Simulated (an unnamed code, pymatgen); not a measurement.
# Powder indexing, worked

The list is the powder pattern of one crystalline phase, taken with Cu Kα (mean) X-rays, λ = 1.54184 Å. Its formula is Fe2RuSe4. Its calculated density is 7.91 g/cm³.

Calculated pattern (pymatgen): kinematic powder X-ray diffraction, neutral independent atoms without anomalous dispersion, Lorentz-polarisation factor of an unpolarised beam without monochromator, no thermal factor. Listed are lines of intensity 0.5 or more between 5° and 50°.

| 2θ (°) | I |
| --- | --- |
| 16.682 | 22.8 |
| 17.024 | 5.0 |
| 17.422 | 28.3 |
| 26.551 | 34.7 |
| 29.066 | 5.9 |
| 29.253 | 3.6 |
| 29.785 | 8.2 |
| 30.379 | 14.3 |
| 33.650 | 93.1 |
| 33.731 | 62.1 |
| 34.426 | 85.1 |
| 34.440 | 4.2 |
| 35.264 | 51.6 |
| 36.206 | 34.6 |
| 39.984 | 1.2 |
| 40.655 | 20.1 |
| 44.947 | 22.9 |
| 45.190 | 100.0 |
| 45.367 | 0.5 |
| 46.401 | 69.0 |
| 46.673 | 21.6 |
| 46.675 | 9.8 |
| 46.872 | 12.8 |
| 47.354 | 34.6 |

**Task.** Index the lines, give the cell and say what the absences tell of the space group.

The lines index on monoclinic axes, where 1/d² = h²a*² + k²b*² + l²c*² + 2hl a*c* cos β*. Least squares over the listed lines gives a*² = 0.009217, b*² = 0.079509, c*² = 0.035408 and 2a*c* cos β* = 0.016840 Å⁻².

| 2θ (°) | 1/d² obs | hkl | 1/d² calc |
| --- | --- | --- | --- |
| 16.682 | 0.03541 | 001 | 0.03541 |
| 17.024 | 0.03686 | 200 | 0.03687 |
| 17.422 | 0.03859 | 2 0 -1 | 0.03859 |
| 26.551 | 0.08873 | 110 | 0.08873 |
| 29.066 | 0.10595 | 201 | 0.10595 |
| 29.253 | 0.10729 | 1 1 -1 | 0.10729 |
| 29.785 | 0.11114 | 2 0 -2 | 0.11114 |
| 30.379 | 0.11551 | 4 0 -1 | 0.11551 |
| 33.650 | 0.14097 | 111 | 0.14097 |
| 33.731 | 0.14163 | 002 | 0.14163 |
| 34.426 | 0.14735 | 3 1 -1 | 0.14735 |
| 34.440 | 0.14746 | 400 | 0.14746 |
| 35.264 | 0.15438 | 4 0 -2 | 0.15438 |
| 36.206 | 0.16246 | 310 | 0.16246 |

(The table shows the first 14 lines; the rest index alike.) Cell: a = 11.7734 Å, b = 3.5464 Å, c = 6.0067 Å, β = 117.78°; volume 221.9 Å³. Other choices of a and c in the same plane describe the same lattice.

All indices obey h+k=2n, so the lattice is C-centred (C). The space group sets no further condition on zones or rows. Absences alone leave C2, Cm and C2/m; intensities must choose among them.

Z = ρV/(1.6605 M) = 7.91 × 221.9/(1.6605 × 528.60) = 2.00, so Z = 2.

The structure behind the pattern is Fe₂RuSe₄ in C2/m (no. 12):

```csv
site,atom,x,y,z
2a,Ru,0,0,0
4i,Se,0.1169,0,0.4642
4i,Se,0.3566,0,0.0157
4i,Fe,0.2596,0,0.2918
```

A made-up structure: cell and coordinates come from a PBEsol relaxation of a made-up starting structure.

Run times and hardware (Fe2RuSe4), all on 4 threads of AMD EPYC 9B45 (Zen 5), shared host:

| program | run | level | atoms | k-mesh | cutoff | wall time |
| --- | --- | --- | --- | --- | --- | --- |
| pymatgen | X-ray powder pattern | – | – | – | – | 0.87 s |
| unnamed code | cell relaxation | PBEsol, spin-polarised | 7 | 8×8×5 | 420 eV | 3.1 min |

[Logs are printed without paths, hosts, clocks, repeated set-up lines and the standing remarks that a program may print on its own settings, such as how far it seeks lower states.]

[A formula made up here can match a known compound.]
